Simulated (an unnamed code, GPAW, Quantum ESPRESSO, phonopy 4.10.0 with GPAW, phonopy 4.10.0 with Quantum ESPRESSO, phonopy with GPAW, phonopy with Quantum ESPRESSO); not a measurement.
## KZr (Pm-3m): converging finite-displacement phonons

Aim: how the phonons of KZr (Pm-3m) from displaced cells move with one setting, and at what cost.

Method: DFT LDA, scalar-relativistic, plane waves, JTH PAW pseudopotentials (first level), in Quantum ESPRESSO 7.5.

The structure was built from a prototype and need not be the compound's stable phase.

**1. Starting point**

Symmetry: Pm-3m, No. 221, cubic system. Conventional cell: a = 4.490 Å, b = 4.490 Å, c = 4.490 Å, α = 90.00°, β = 90.00°, γ = 90.00°. Nearest to K lie 8 Zr at 3.89 Å. Zr has 8 K at 3.89 Å nearest. Farther neighbours are not listed.

Coordinates:

```cif
data_structure
_symmetry_space_group_name_H-M 'Pm-3m'
_symmetry_Int_Tables_number 221
_cell_length_a 4.4903
_cell_length_b 4.4903
_cell_length_c 4.4903
_cell_angle_alpha 90.000
_cell_angle_beta 90.000
_cell_angle_gamma 90.000
_cell_volume 90.54
loop_
_atom_site_label
_atom_site_type_symbol
_atom_site_symmetry_multiplicity
_atom_site_Wyckoff_symbol
_atom_site_fract_x
_atom_site_fract_y
_atom_site_fract_z
_atom_site_occupancy
K1 K 1 a 0.00000 0.00000 0.00000 1
Zr1 Zr 1 b 0.50000 0.50000 0.50000 1
```

**2. A probe with smearing**

A cheap run with smearing and empty bands tells whether the crystal has a gap, which sets the smearing width and the k meshes later on.

This step: DFT LDA, scalar-relativistic, plane waves, PAW; PAW set soft_1 (unnamed code).

File input.yaml:

```yaml
crystal:
  lattice:
    - [4.49026703, 0.0, 0.0]
    - [0.0, 4.49026703, 0.0]
    - [0.0, 0.0, 4.49026703]
  atoms:
    - { symbol: K, position: [0.0, 0.0, 0.0] }
    - { symbol: Zr, position: [0.5, 0.5, 0.5] }
kpoints:
  mp_grid: { grid: [4, 4, 4] }
hamiltonian:
  xc: lda
  pseudopotentials: { kind: paw, paw: { folder: soft_1 }, xc_functional: pbe }
scf:
  occupations: { method: gaussian, width: 0.1 }
output:
  forces: true
  stress: true
  eigenvalues: true
```

On the command line:

```bash
> dft run input.yaml --threads 2 --pin off --max-ram 5120MiB --backend cpu --events-out ev --progress --plain --runs-dir out
```

Numbers of over 12 decimals in the logs are rounded to 6 here.

The log of the run:

```text
Engine: dft, aarch64-unknown-linux-gnu
Pseudopotentials: kind: paw
Pseudopotential: K, paw, valence charge 9, recommended cutoff 420 eV (normal), soft_1/K.paw
Pseudopotential: Zr, paw, valence charge 12, recommended cutoff 420 eV (normal), soft_1/Zr.paw
Functional definition: SPW92
  exchange = slater_x
  correlation = pw_c
Crystal: 2 atoms, lattice volume = 90.535 Å³
Basis set: ecut = 420 eV, 1791 PW (Γ)
Bands: 15, of which v1, the nominal top of the filled ones, is band 11 counted from 1 (10 counted from 0)
Symmetry: 48 space group operations
Space group: Pm-3m (ITA 221), of the structure as read, at distance tolerance 4.5e-5 Å
k-points: 10 of 64
Non-local potential: K, projectors of the file, l = 0: 3, l = 1: 2, l = 2: 2
Non-local potential: Zr, projectors of the file, l = 0: 3, l = 1: 2, l = 2: 2, l = 3: 1
PAW form: soft (Blöchl's): semilocal exchange-correlation on the pseudo side does not see the compensation charge
[...]
E_ewald      = -1301.358879
  E_core_change = 0.627900  (= ΣΔE_core)
  E_smearing   = -0.048180  (= −TS)
  E_closure    = -0.000000  (closes the sum)
  Σ components = -5569.765729   (vs F -5569.765729, Δ=0.00e0)
--- Forces (eV/Å), atoms counted from 1 ---
  atom   1  K     -0.00000000     0.00000000     0.00000000
  atom   2  Zr     0.00000000    -0.00000000    -0.00000000
  max |Σ_I F_I| component: 1.53e-29 eV/Å
--- Stress (GPa, compression-positive) ---
       -5.079907      -0.000000       0.000000
        0.000000      -5.079907       0.000000
        0.000000       0.000000      -5.079907
  P = ⅓ Tr σ = -5.0799 GPa (-50.799 kbar)
--- Band table (eV; the first three rows and the last of 10) ---
  k-point 0: bands = [... 7 lower, -9.5152, 1.1273, 3.8567, 3.8567, 5.2115, 5.2115, 5.2115, 9.1092]
  k-point 1: bands = [... 7 lower, -9.5128, 1.6727, 4.0013, 4.0165, 5.0197, 5.0197, 5.2633, 6.9817]
  k-point 2: bands = [... 7 lower, -9.5103, 2.6293, 3.7952, 4.1664, 4.8498, 4.8498, 5.3171, 5.7849]
  k-point 9: bands = [... 7 lower, -9.5721, 4.1629, 4.1629, 4.1629, 5.7462, 5.7462, 5.8283, 5.8283]
[key lines of the parts left out:]
SCF converged after 8 iterations
Free energy (F): -5569.765729 eV
Fermi energy:    4.365805 eV
```

Elapsed: 1 s, on 2 threads of Arm Neoverse V2, shared host; peak memory 0.28 GiB.

Numbers from this step:

| Property | Result |
| --- | --- |
| pressure | -5.080 GPa |
| volume per atom | 45.27 Å³ |
| gap on the k-mesh | 0 eV |

No gap opens on this mesh, so smearing is kept; the start stands at -5.1 GPa.

**3. Relaxing the cell, Quantum ESPRESSO LDA**

A level has its own equilibrium cell, which is sought here; levels that aren't relaxed below take the first one's cell. Plane waves with JTH PAW potentials: the basis doesn't move with the atoms and converges with the cutoff.

This step: DFT LDA, scalar-relativistic, plane waves, JTH PAW pseudopotentials (Quantum ESPRESSO 7.5).

File relax.py:

```python
import os
import numpy as np
from ase.io import read, write
from ase.calculators.espresso import Espresso, EspressoProfile
from ase.constraints import FixSymmetry
from ase.optimize import BFGS
from ase.filters import FrechetCellFilter

def calculator(label):
    return Espresso(profile=EspressoProfile(command='mpirun -n 2 pw.x -nk 2', pseudo_dir=os.path.abspath('pseudo')), directory=label,
                    pseudopotentials={'K': 'K.upf', 'Zr': 'Zr.upf'}, kpts=(10, 10, 10),
                    input_data=dict(ecutwfc=54.0, ecutrho=270.0, occupations='smearing', smearing='fd', degauss=0.00735, conv_thr=1e-10,
                                    mixing_beta=0.7, electron_maxstep=200, tprnfor=True, tstress=True))

atoms = read('POSCAR')
atoms.set_constraint(FixSymmetry(atoms, symprec=1e-3))
atoms.calc = calculator('relax')
opt = BFGS(FrechetCellFilter(atoms), trajectory='relax.traj')
if not opt.run(fmax=0.002, steps=80):
    raise RuntimeError('relaxation not converged')
print('cell', atoms.cell.cellpar().round(4), 'volume per atom', round(atoms.get_volume() / len(atoms), 4))
```

File POSCAR:

```
K  Zr
 1.0000000000000000
     4.4902670300000000    0.0000000000000000    0.0000000000000000
     0.0000000000000000    4.4902670300000000    0.0000000000000000
     0.0000000000000000    0.0000000000000000    4.4902670300000000
 K   Zr 
   1   1
Direct
  0.0000000000000000  0.0000000000000000  0.0000000000000000
  0.5000000000000000  0.5000000000000000  0.5000000000000000
```

On the command line:

```bash
> python relax.py
```

The log of the run:

```text
[clock times left out]
Step          Energy          fmax
BFGS:    0    -5562.989642        1.429923
BFGS:    1    -5563.075491        1.375446
BFGS:    2    -5563.661860        0.465447
BFGS:    3    -5563.693528        0.289304
BFGS:    4    -5563.709041        0.024747
BFGS:    5    -5563.709140        0.001109
cell [ 3.8908  3.8908  3.8908 90.     90.     90.    ] volume per atom 29.4498
```

Relaxation path:

```tsv
step	energy less that of the first step (eV)	volume (Å³)
1	0.0000	90.53
2	-0.0858	87.80
3	-0.6722	65.05
4	-0.7039	55.79
5	-0.7194	59.17
6	-0.7195	58.90
```

```tsv
cell as run	before	after	change
a (Å)	4.490	3.891	-13.4 %
b (Å)	4.490	3.891	-13.4 %
c (Å)	4.490	3.891	-13.4 %
volume (Å³/atom)	45.27	29.45	-34.9 %
```

Final coordinates:

```cif
data_structure
_symmetry_space_group_name_H-M 'P 1'
_symmetry_Int_Tables_number 1
_cell_length_a 3.8908
_cell_length_b 3.8908
_cell_length_c 3.8908
_cell_angle_alpha 90.000
_cell_angle_beta 90.000
_cell_angle_gamma 90.000
_cell_volume 58.90
loop_
_atom_site_label
_atom_site_type_symbol
_atom_site_fract_x
_atom_site_fract_y
_atom_site_fract_z
_atom_site_occupancy
K1 K 0.00000 0.00000 0.00000 1
Zr2 Zr 0.50000 0.50000 0.50000 1
```

Worked out from the results:

```
volume per atom : 29.45 Å³
```

The cutoff is raised for this step, since the stress converges more slowly than the forces and a low one would shrink the cell.

**4. Displaced cells, Quantum ESPRESSO LDA (own cell)**

At the zone centre all cells move alike, so single atoms of the unit cell are moved, by 0.02 Å along the few directions that symmetry leaves unlike. A plane-wave run of another program serves as the yardstick of the series.

File forces.py:

```python
import os
import numpy as np
from ase.io import read, write
from ase.calculators.espresso import Espresso, EspressoProfile
from glob import glob

def calculator(label):
    return Espresso(profile=EspressoProfile(command='mpirun -n 2 pw.x -nk 2', pseudo_dir=os.path.abspath('pseudo')), directory=label,
                    pseudopotentials={'K': 'K.upf', 'Zr': 'Zr.upf'}, kpts=(10, 10, 10),
                    input_data=dict(ecutwfc=40.0, ecutrho=200.0, occupations='smearing', smearing='fd', degauss=0.00735, conv_thr=1e-10,
                                    mixing_beta=0.7, electron_maxstep=200, tprnfor=True, tstress=False))

forces = []
for name in sorted(glob('POSCAR-*')):
    atoms = read(name, format='vasp')
    atoms.calc = calculator(name.replace('POSCAR', 'disp'))
    forces.append(atoms.get_forces())
    print(name, 'energy', round(atoms.get_potential_energy(), 6), 'eV  largest force', round(float(abs(forces[-1]).max()), 5), 'eV/A', flush=True)
np.save('forces.npy', np.array(forces))
```

File POSCAR:

```
K  Zr
 1.0000000000000000
     3.8907850999999987    0.0000000000000000    0.0000000000000000
     0.0000000000000000    3.8907850999999987    0.0000000000000000
     0.0000000000000000    0.0000000000000000    3.8907850999999987
 K   Zr 
   1   1
Direct
  0.0000000000000000  0.0000000000000000  0.0000000000000000
  0.5000000000000000  0.5000000000000000  0.5000000000000000
```

File displace.py:

```python
import phonopy
from phonopy.interface.calculator import read_crystal_structure, write_supercells_with_displacements

cell, info = read_crystal_structure('POSCAR', interface_mode='vasp')
ph = phonopy.Phonopy(cell, supercell_matrix=[1, 1, 1], primitive_matrix='P')
ph.generate_displacements(distance=0.02)
write_supercells_with_displacements('vasp', ph.supercell, ph.supercells_with_displacements)
ph.save('phonopy_disp.yaml')
print(len(ph.supercells_with_displacements), 'displaced supercells of', len(ph.supercell), 'atoms')
```

On the command line:

```bash
> python displace.py
> python forces.py
```

The log of the run:

```text
POSCAR-001 energy -5563.696476 eV  largest force 0.04579 eV/A
POSCAR-002 energy -5563.696476 eV  largest force 0.04583 eV/A
```

The largest force component is 0.046 eV/Å. The forces are taken at 40 Ry, well under the cutoff of the relaxation, so they carry a larger basis error.

**5. Force constants by phonopy, Quantum ESPRESSO LDA (own cell)**

Forces over shifts give the constants, symmetry fills in the rest, and the drift of the forces is removed so that the acoustic modes vanish at Γ.

File phonons.py:

```python
import numpy as np
import phonopy

ph = phonopy.load('phonopy_disp.yaml', produce_fc=False, is_nac=False)
f = np.load('forces.npy')
ph.forces = f - f.mean(axis=1, keepdims=True)
ph.produce_force_constants()
ph.symmetrize_force_constants()
ph.run_qpoints([[0, 0, 0]])
print('THz', np.round(ph.qpoints.frequencies[0], 3))
ph.set_irreps([0, 0, 0], degeneracy_tolerance=0.05)
ph.show_irreps()
```

On the command line:

```bash
> python phonons.py
```

The log of the run:

```text
THz [0.    0.    0.    4.522 4.522 4.522]

-------------------------------
  Irreducible representations
-------------------------------
q-point: [0. 0. 0.]
Point group: m-3m
Point group at q-point: m-3m

Original rotation matrices:

     1         2         3         4         5         6
 --------  --------  --------  --------  --------  --------
  1  0  0  -1  0  0   0 -1  0   0  1  0  -1  0  0   1  0  0
  0  1  0   0 -1  0   1  0  0  -1  0  0   0 -1  0   0  1  0
  0  0  1   0  0 -1   0  0  1   0  0 -1   0  0  1   0  0 -1

     7         8         9        10        11        12
 --------  --------  --------  --------  --------  --------
  0  1  0   0 -1  0   1  0  0  -1  0  0   0 -1  0   0  1  0
 -1  0  0   1  0  0   0 -1  0   0  1  0  -1  0  0   1  0  0
  0  0  1   0  0 -1   0  0 -1   0  0  1   0  0 -1   0  0  1

    13        14        15        16        17        18
 --------  --------  --------  --------  --------  --------
 -1  0  0   1  0  0   0  1  0   0 -1  0   0  0  1   0  0 -1
  0  1  0   0 -1  0   1  0  0  -1  0  0   1  0  0  -1  0  0
  0  0 -1   0  0  1   0  0 -1   0  0  1   0  1  0   0 -1  0

    19        20        21        22        23        24
 --------  --------  --------  --------  --------  --------
  0  0  1   0  0 -1   0  0  1   0  0 -1   0  0  1   0  0 -1
  0 -1  0   0  1  0  -1  0  0   1  0  0   0  1  0   0 -1  0
  1  0  0  -1  0  0   0 -1  0   0  1  0  -1  0  0   1  0  0

    25        26        27        28        29        30
 --------  --------  --------  --------  --------  --------
  0  0 -1   0  0  1   0  0 -1   0  0  1   0  0 -1   0  0  1
  1  0  0  -1  0  0   0 -1  0   0  1  0  -1  0  0   1  0  0
  0 -1  0   0  1  0  -1  0  0   1  0  0   0  1  0   0 -1  0

    31        32        33        34        35        36
 --------  --------  --------  --------  --------  --------
  0  0 -1   0  0  1   0  1  0   0 -1  0   1  0  0  -1  0  0
[...]
37        38        39        40        41        42
 --------  --------  --------  --------  --------  --------
[...]
43        44        45        46        47        48
 --------  --------  --------  --------  --------  --------
[...]
Transformation matrix:

 1.000  0.000  0.000
 0.000  1.000  0.000
 0.000  0.000  1.000

Rotation matrices after transformation matrix:

     E         i        C4        S4       C4^2       sgh
 --------  --------  --------  --------  --------  --------
[...]
C4        S4       C4^2       sgh       C2        sgd
 --------  --------  --------  --------  --------  --------
[...]
C4^2       sgh       C2        sgd       C3        S6
 --------  --------  --------  --------  --------  --------
[...]
C2        sgd       C3        S6        C4        S4
 --------  --------  --------  --------  --------  --------
[...]
C3        S6        C2        sgd       C3        S6
 --------  --------  --------  --------  --------  --------
[...]
C4        S4        C3        S6        C4        S4
 --------  --------  --------  --------  --------  --------
[...]
0  1  0   0 -1  0   0  0  1   0  0 -1   0  0  1   0  0 -1
  1  0  0  -1  0  0   1  0  0  -1  0  0   0 -1  0   0  1  0

    C3        S6        C2        sgd       C3        S6
 --------  --------  --------  --------  --------  --------
  0 -1  0   0  1  0  -1  0  0   1  0  0   0 -1  0   0  1  0
  0  0  1   0  0 -1   0  0  1   0  0 -1   0  0 -1   0  0  1
 -1  0  0   1  0  0   0  1  0   0 -1  0   1  0  0  -1  0  0

    C2        sgd       C3        S6        C4        S4
 --------  --------  --------  --------  --------  --------
 -1  0  0   1  0  0   0  1  0   0 -1  0   1  0  0  -1  0  0
  0  0 -1   0  0  1   0  0 -1   0  0  1   0  0 -1   0  0  1
  0 -1  0   0  1  0  -1  0  0   1  0  0   0  1  0   0 -1  0

Character table:

  1 (  -0.000): T1u
    ( 3,   0.0) ( 3, 180.0) ( 1,   0.0) ( 1, 180.0) ( 1, 180.0) ( 1,   0.0)
    ( 1,   0.0) ( 1, 180.0) ( 1, 180.0) ( 1,   0.0) ( 1, 180.0) ( 1,   0.0)
    ( 1, 180.0) ( 1,   0.0) ( 1, 180.0) ( 1,   0.0) ( 0,   0.0) ( 0,   0.0)
    ( 1, 180.0) ( 1,   0.0) ( 0,   0.0) ( 0,   0.0) ( 1,   0.0) ( 1, 180.0)
    ( 0,   0.0) ( 0,   0.0) ( 1, 180.0) ( 1,   0.0) ( 0,   0.0) ( 0,   0.0)
    ( 1,   0.0) ( 1, 180.0) ( 0,   0.0) ( 0,   0.0) ( 1,   0.0) ( 1, 180.0)
    ( 0,   0.0) ( 0,   0.0) ( 1, 180.0) ( 1,   0.0) ( 0,   0.0) ( 0,   0.0)
    ( 1, 180.0) ( 1,   0.0) ( 0,   0.0) ( 0,   0.0) ( 1,   0.0) ( 1, 180.0)

  4 (   4.522): T1u
    ( 3,   0.0) ( 3, 180.0) ( 1,   0.0) ( 1, 180.0) ( 1, 180.0) ( 1,   0.0)
    ( 1,   0.0) ( 1, 180.0) ( 1, 180.0) ( 1,   0.0) ( 1, 180.0) ( 1,   0.0)
    ( 1, 180.0) ( 1,   0.0) ( 1, 180.0) ( 1,   0.0) ( 0,   0.0) ( 0,   0.0)
    ( 1, 180.0) ( 1,   0.0) ( 0,   0.0) ( 0,   0.0) ( 1,   0.0) ( 1, 180.0)
    ( 0,   0.0) ( 0,   0.0) ( 1, 180.0) ( 1,   0.0) ( 0,   0.0) ( 0,   0.0)
    ( 1,   0.0) ( 1, 180.0) ( 0,   0.0) ( 0,   0.0) ( 1,   0.0) ( 1, 180.0)
    ( 0,   0.0) ( 0,   0.0) ( 1, 180.0) ( 1,   0.0) ( 0,   0.0) ( 0,   0.0)
    ( 1, 180.0) ( 1,   0.0) ( 0,   0.0) ( 0,   0.0) ( 1,   0.0) ( 1, 180.0)
```

Worked out from the results:

```
highest optical zone-centre mode (no LO-TO term) : 150.8 cm⁻¹
lowest optical zone-centre mode                  : 150.8 cm⁻¹
```

No LO-TO term; unit eigenvectors of the mass-weighted matrix. Modes at Γ, with each element's share of the kinetic energy:

```tsv
mode	frequency (cm⁻¹)	symmetry	K %	Zr %
1	0.0	T1u	30	70
2	0.0	T1u	30	70
3	0.0	T1u	30	70
4	150.8	T1u	70	30
5	150.8	T1u	70	30
6	150.8	T1u	70	30
```

Displacements in mode 4 (150.8 cm⁻¹), the largest set to 1:
```
K1   0.00  0.00  1.00
Zr2  0.00  0.00 -0.43
```

The lowest optical mode at Γ lies at 151 cm⁻¹.

**6. Forces on displaced atoms, shift 0.02 Å**

A small shift can drown in the noise of the forces and a large one picks up anharmonic terms, so the shift is scanned. Plane waves don't move with the atoms and converge with the cutoff; the PAW setups add fixed atomic parts.

This step: DFT LDA, scalar-relativistic, plane waves, GPAW PAW setups (GPAW 26.7.0).

File forces.py:

```python
import os
import numpy as np
from ase.io import read, write
from gpaw import GPAW, PW, FermiDirac
from glob import glob
from ase.parallel import parprint, world

def calculator(label):
    return GPAW(mode=PW(500), xc='LDA', kpts={'size': (12, 12, 12), 'gamma': True}, occupations=FermiDirac(0.1),
                convergence={'forces': 1e-4, 'density': 1e-7}, maxiter=200, txt=label + '.txt')

forces = []
for name in sorted(glob('POSCAR-*')):
    atoms = read(name, format='vasp')
    atoms.calc = calculator(name.replace('POSCAR', 'disp'))
    forces.append(atoms.get_forces())
    parprint(name, 'energy', round(atoms.get_potential_energy(), 6), 'eV  largest force', round(float(abs(forces[-1]).max()), 5), 'eV/A', flush=True)
if world.rank == 0:
    np.save('forces.npy', np.array(forces))
```

POSCAR is that of step 4.

displace.py is that of step 4.

On the command line:

```bash
> python displace.py
> mpirun -n 2 gpaw python forces.py
```

The log of the run:

```text
POSCAR-001 energy -6.357027 eV  largest force 0.04579 eV/A
POSCAR-002 energy -6.357027 eV  largest force 0.04579 eV/A
```

The largest force component is 0.046 eV/Å.

**7. From forces to phonons, shift 0.02 Å**

phonons.py is that of step 5.

On the command line:

```bash
> python phonons.py
```

The log of the run:

```text
THz [-0.    -0.     0.     4.521  4.521  4.521]

-------------------------------
  Irreducible representations
-------------------------------
q-point: [0. 0. 0.]
Point group: m-3m
Point group at q-point: m-3m

Original rotation matrices:

     1         2         3         4         5         6
 --------  --------  --------  --------  --------  --------
  1  0  0  -1  0  0   0 -1  0   0  1  0  -1  0  0   1  0  0
  0  1  0   0 -1  0   1  0  0  -1  0  0   0 -1  0   0  1  0
  0  0  1   0  0 -1   0  0  1   0  0 -1   0  0  1   0  0 -1

     7         8         9        10        11        12
 --------  --------  --------  --------  --------  --------
[...]
13        14        15        16        17        18
 --------  --------  --------  --------  --------  --------
[...]
37        38        39        40        41        42
[...]
43        44        45        46        47        48
[...]
Transformation matrix:

 1.000  0.000  0.000
 0.000  1.000  0.000
 0.000  0.000  1.000

[...]
C4        S4       C4^2       sgh       C2        sgd
[...]
C4^2       sgh       C2        sgd       C3        S6
[...]
C2        sgd       C3        S6        C4        S4
[...]
C3        S6        C2        sgd       C3        S6
[...]
C4        S4        C3        S6        C4        S4
[...]
C3        S6        C2        sgd       C3        S6
 --------  --------  --------  --------  --------  --------
[...]
C2        sgd       C3        S6        C4        S4
 --------  --------  --------  --------  --------  --------
[...]
0  0 -1   0  0  1   0  0 -1   0  0  1   0  0 -1   0  0  1
  0 -1  0   0  1  0  -1  0  0   1  0  0   0  1  0   0 -1  0

Character table:

  1 (  -0.000): T1u
    ( 3,   0.0) ( 3, 180.0) ( 1,   0.0) ( 1, 180.0) ( 1, 180.0) ( 1,   0.0)
    ( 1,   0.0) ( 1, 180.0) ( 1, 180.0) ( 1,   0.0) ( 1, 180.0) ( 1,   0.0)
    ( 1, 180.0) ( 1,   0.0) ( 1, 180.0) ( 1,   0.0) ( 0,   0.0) ( 0,   0.0)
[...]
4 (   4.521): T1u
[...]
( 0,   0.0) ( 0,   0.0) ( 1, 180.0) ( 1,   0.0) ( 0,   0.0) ( 0,   0.0)
    ( 1, 180.0) ( 1,   0.0) ( 0,   0.0) ( 0,   0.0) ( 1,   0.0) ( 1, 180.0)
```

The highest optical mode goes from 150.8 cm⁻¹ in the first run to 150.8 cm⁻¹ in the same cell.

**8. Side by side: Quantum ESPRESSO LDA JTH PAW 40 (own cell) and GPAW LDA 500, shift 0.02 A**

Modes are matched by rank at each shared wavevector, so modes of unlike symmetry can be paired where their order differs.

Numbers from this step:

- root-mean-square difference: 0.03 cm⁻¹
- largest difference: 0.03 cm⁻¹

Mode numbers are those of the first run; the acoustic modes at Γ are left out. Frequencies side by side, by row:

```tsv
q (reciprocal lattice)	mode	Quantum ESPRESSO LDA JTH PAW 40 (own cell) (cm⁻¹)	GPAW LDA 500, shift 0.02 A (cm⁻¹)
0 0 0	4	150.8	150.8
0 0 0	5	150.8	150.8
0 0 0	6	150.8	150.8
```

The largest difference on the solved modes is 0.03 cm⁻¹, 0.020 % of the first level's highest frequency.

(Part 1 of 3 ends here.)

[Host names and launcher messages were left out of these logs when they were recorded.]

[Logs are printed without paths, hosts, clocks, repeated set-up lines and the standing remarks that a program may print on its own settings, such as how far it seeks lower states.]

[Hosts, paths, dates, database ids (printed as entryN), source tags and the programs' standing remarks are cut or masked in the printed files.]
